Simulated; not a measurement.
# MgBiS3 (built on the sites of a database entry of BaBiO3): a soft mode frozen in, part 3 of 3

Wanted: the energy along a soft mode of MgBiS3 (built on the sites of a database entry of BaBiO3) and the structure at the end.

DFT RPBE, scalar-relativistic, plane waves, PAW.

So far. Step 5 (Energy along the mode, all amplitudes (two of the runs …): The lowest of the steps tried is the last one, at 0.6 Å, 157 meV/atom below the parent; the bottom of the well need not coincide with a step. Step 7 (The new phase in its own primitive cell): The largest force component left is 0.24 meV/Å and the pressure is 0.000 GPa, within the tolerances set. The cell now holds 35.55 Å³/atom. The relaxed cell has a, b, c = 4.062, 7.951, 11.006 Å (conventional setting).

The structure was built from a prototype and need not be the compound's stable phase.

**8. Modes of the new phase, k-mesh 10×6×6**

A relaxed structure may still be a saddle point, so its zone-centre modes are computed. No field response is asked, since the mesh shows no gap.

Input file input.yaml:

```yaml
crystal:
  lattice:
    - [4.0618534744, 0.0, 0.0]
    - [0.0, 3.97548169, 5.5032460405]
    - [0.0, -3.97548169, 5.5032460405]
  atoms:
    - { symbol: Mg, position: [0.5, 0.7022638256, 0.7022638256] }
    - { symbol: Bi, position: [0.0, 0.0894934956, 0.0894934956] }
    - { symbol: S, position: [0.0, 0.471619196, 0.8102535612] }
    - { symbol: S, position: [0.5, 0.9390393793, 0.9390393793] }
    - { symbol: S, position: [0.0, 0.8102535612, 0.471619196] }
kpoints:
  mp_grid: { grid: [10, 6, 6] }
hamiltonian:
  xc: rpbe
scf:
  occupations: { method: methfessel_paxton, width: 0.2 }
output:
  eigenvalues: true
phonons:
  method: dfpt
```

Run with:

```sh
$ dft run input.yaml --threads 8 --pin off --max-ram 14336MiB --backend cpu --events-out ev --progress --plain --runs-dir out
```

Numbers of over 12 decimals in the logs are rounded to 6 here.

The program printed:

```text
zone centre: on kpoints.mp_grid the ground state, and the responses unless they are solved on pairs of k-points, stand on 120 of the mesh's 360 k-points, reduced under 2 symmetry operations, with k and −k counted as one. Each operation leaves every solved displacement unchanged or reverses it
[...]
Crystal: 5 atoms, lattice volume = 177.731 Å³
Basis set: ecut = 420 eV, 3471 PW (Γ), exchange–correlation on 60×96×96 points (8 copies of the dense FFT grid, shifted against one another)
Bands: 27, of which v1, the nominal top of the filled ones, is band 22 counted from 1 (21 counted from 0)
Symmetry: 4 space group operations
k-points: 120 of 360 (irreducible under 2 space group operations, time reversal used)
[...]
SCF iter   1: F=—  HF=-17057.799593 eV  |F-HF|=—  |Δ(HF+E_count)|=         —  Δρ=4.51e-3  dr2=4.22e-2  ethr=1.77e-3  ⟨swp⟩=6.8  Hψ=15918  notcnv=0
[...]
SCF iter  12: F=-17057.788409 eV  HF=-17057.788409 eV  |F-HF|=0.00e0  |Δ(HF+E_count)|=  3.64e-12  S|Δr|=    0.00e0  Δρ=1.48e-8  dr2=1.07e-12  ethr=1.00e-12  ⟨swp⟩=12.0  Hψ=18266  notcnv=0
SCF 1 converged in 12 iterations: F = -17057.788409 eV  dr2 = 1.07e-12
[...]
DFPT response loops at Γ: preconditioner auto → none (partly filled bands, converged f_vac=0.249); β = 0.50; Broyden in place of MSR1
SCF converged after 12 iterations
[...]
Free energy (F): -17057.788409 eV
[...]
Internal energy: -17057.795157 eV  (E = F + TS)
E sigma→0 (E₀):  -17057.790096 eV
Entropy (-TS):   0.006748 eV (1.350 meV/atom)
Fermi energy:    2.558521 eV
[...]
--- Band table (eV; the first three rows and the last of 120) ---
  k-point 0: bands = [... 18 lower, 1.3397, 1.5899, 1.8199, 2.2225, 3.2963, 5.3417, 6.0471, 7.3387, ... 1 higher]
  k-point 1: bands = [... 18 lower, 1.2085, 1.8134, 1.9400, 2.1571, 3.4905, 5.4152, 6.1296, 7.0771, ... 1 higher]
  k-point 2: bands = [... 18 lower, 1.1139, 1.8017, 1.8386, 2.8137, 3.9314, 5.5679, 6.2531, 6.5233, ... 1 higher]
  k-point 119: bands = [... 18 lower, 0.4304, 1.3591, 1.5063, 2.3010, 3.9935, 5.4045, 7.2062, 7.3533, ... 1 higher]
--- Phonons (Γ-DFPT): 12 representative perturbations + reference, on 120 of 360 k-points (Σ response iterations 36) ---
  k mesh reduced under 2 symmetry operations, with k and −k counted as one. Each operation leaves every solved displacement unchanged or reverses it
  ASR residual: 4.721e-5 → 0.000e0 eV/Å²; symmetrization residual: 1.291e-5 eV/Å²
  ASR residual per site (eV/Å²): 4.40e-5 1.34e-5 2.50e-5 4.72e-5 2.50e-5
[...]
non-analytic LO–TO correction: not included (Born effective charges unavailable; polar crystals: no LO–TO splitting at Γ)
```

It took 62 s on 8 threads of Intel Xeon Platinum 8488C (Sapphire Rapids), shared host; peak memory 2.2 GiB.

This step gave:

```
sum-rule residual before enforcement                    : 4.72e-5 eV/Å²
point group                                             : mm2
highest optical mode at the zone centre (no LO-TO term) : 341.4 cm⁻¹
lowest optical zone-centre mode                         : -19.7 cm⁻¹
```

Patterns of degenerate modes are one choice out of their space. Modes at Γ, with each element's share of the kinetic energy (negative means imaginary):

| mode | frequency (cm⁻¹) | symmetry | Mg % | Bi % | S % |
| --- | --- | --- | --- | --- | --- |
| 1 | -19.7 | B2 | 1 | 3 | 96 |
| 2 | 0.0 | acoustic | 7 | 63 | 29 |
| 3 | 0.0 | acoustic | 7 | 63 | 29 |
| 4 | 0.0 | acoustic | 7 | 63 | 29 |
| 5 | 70.1 | B1 | 24 | 26 | 51 |
| 6 | 86.5 | B2 | 6 | 4 | 90 |
| 7 | 87.2 | A1 | 0 | 18 | 82 |
| 8 | 170.1 | B2 | 21 | 30 | 50 |
| 9 | 172.5 | A1 | 81 | 10 | 8 |
| 10 | 180.8 | A2 | 0 | 0 | 100 |
| 11 | 231.6 | B1 | 0 | 11 | 89 |
| 12 | 249.3 | B2 | 65 | 0 | 35 |
| 13 | 281.8 | A1 | 10 | 1 | 89 |
| 14 | 306.9 | A1 | 1 | 7 | 92 |
| 15 | 341.4 | B1 | 69 | 0 | 31 |

Displacements in mode 1 (-19.7 cm⁻¹), the largest set to 1:
```
Mg1  0.00 -0.12  0.00
Bi2  0.00 -0.08  0.00
S3   0.00 -0.20  0.36
S4   0.00  1.00  0.00
S5   0.00 -0.20 -0.36
```

Displacements in mode 6 (86.5 cm⁻¹), the largest set to 1:
```
Mg1  0.00 -0.49  0.00
Bi2  0.00 -0.13  0.00
S3   0.00  0.27 -1.00
S4   0.00  0.72  0.00
S5   0.00  0.27  1.00
```

Before it was imposed, the acoustic sum rule was missed by 4.7e-5 eV/Å². Small misses are needed for a sound result but don't prove that mesh and cutoff are converged. The lowest optical mode is imaginary, 19.7i cm⁻¹, so the energy falls along it.

**9. Results**

```json
{
 "unstable mode of the parent": "q = (0, 0, 0), 193i cm⁻¹",
 "depth at the lowest point sampled": "157 meV/atom",
 "largest atomic shift at that point": "0.6 Å",
 "space group reached (within 0.01 Å)": "Amm2",
 "energy gained over the parent (first relaxation, on the mesh of the frozen mode)": "704 meV/atom",
 "volume per atom, phase reached": "35.5 Å³",
 "lowest optical zone-centre mode, phase reached": "-19.7 cm⁻¹",
 "highest optical mode at the zone centre (no LO-TO term), phase reached": "341 cm⁻¹"
}
```

What this shows: Along this mode the structure falls into Amm2, 704 meV/atom below the parent. At the parent's cell the well is 157.5 meV/atom deep on the steps tried, with its lowest point at a shift of 0.6 Å. That is the last step tried, so the steps alone don't bracket the bottom of the well. Relaxing atoms and cell changes the gain by +546.96 meV/atom against the lowest step (energies at zero smearing). Most of the total comes from this relaxation. The new phase still has an imaginary mode at the zone centre of its cell, so it is a saddle point on the way to a lower structure. Of the 6 patterns followed to their end from this parent, this one reaches the lowest energy. Each path keeps the symmetry of its pattern, so a lower phase may lie along a pattern not tried. With no gap, or one that is small against the smearing, the frequencies hang on the k mesh and the smearing, most of all near Kohn anomalies. The phonon runs are without spin polarisation, although the cell has an odd electron count. The volume moved by more than a tenth on the k mesh of the start, so the energy gain is rough. Spin-orbit coupling is left out, which can matter for the heavy elements here. The starting cell was built on a prototype and not taken from a measurement, so the phase need not exist.

[Logs are printed without paths, hosts, clocks, repeated set-up lines and the standing remarks that a program may print on its own settings, such as how far it seeks lower states.]

[Hosts, paths, dates, database ids (printed as entryN), source tags and the programs' standing remarks are cut or masked in the printed files.]
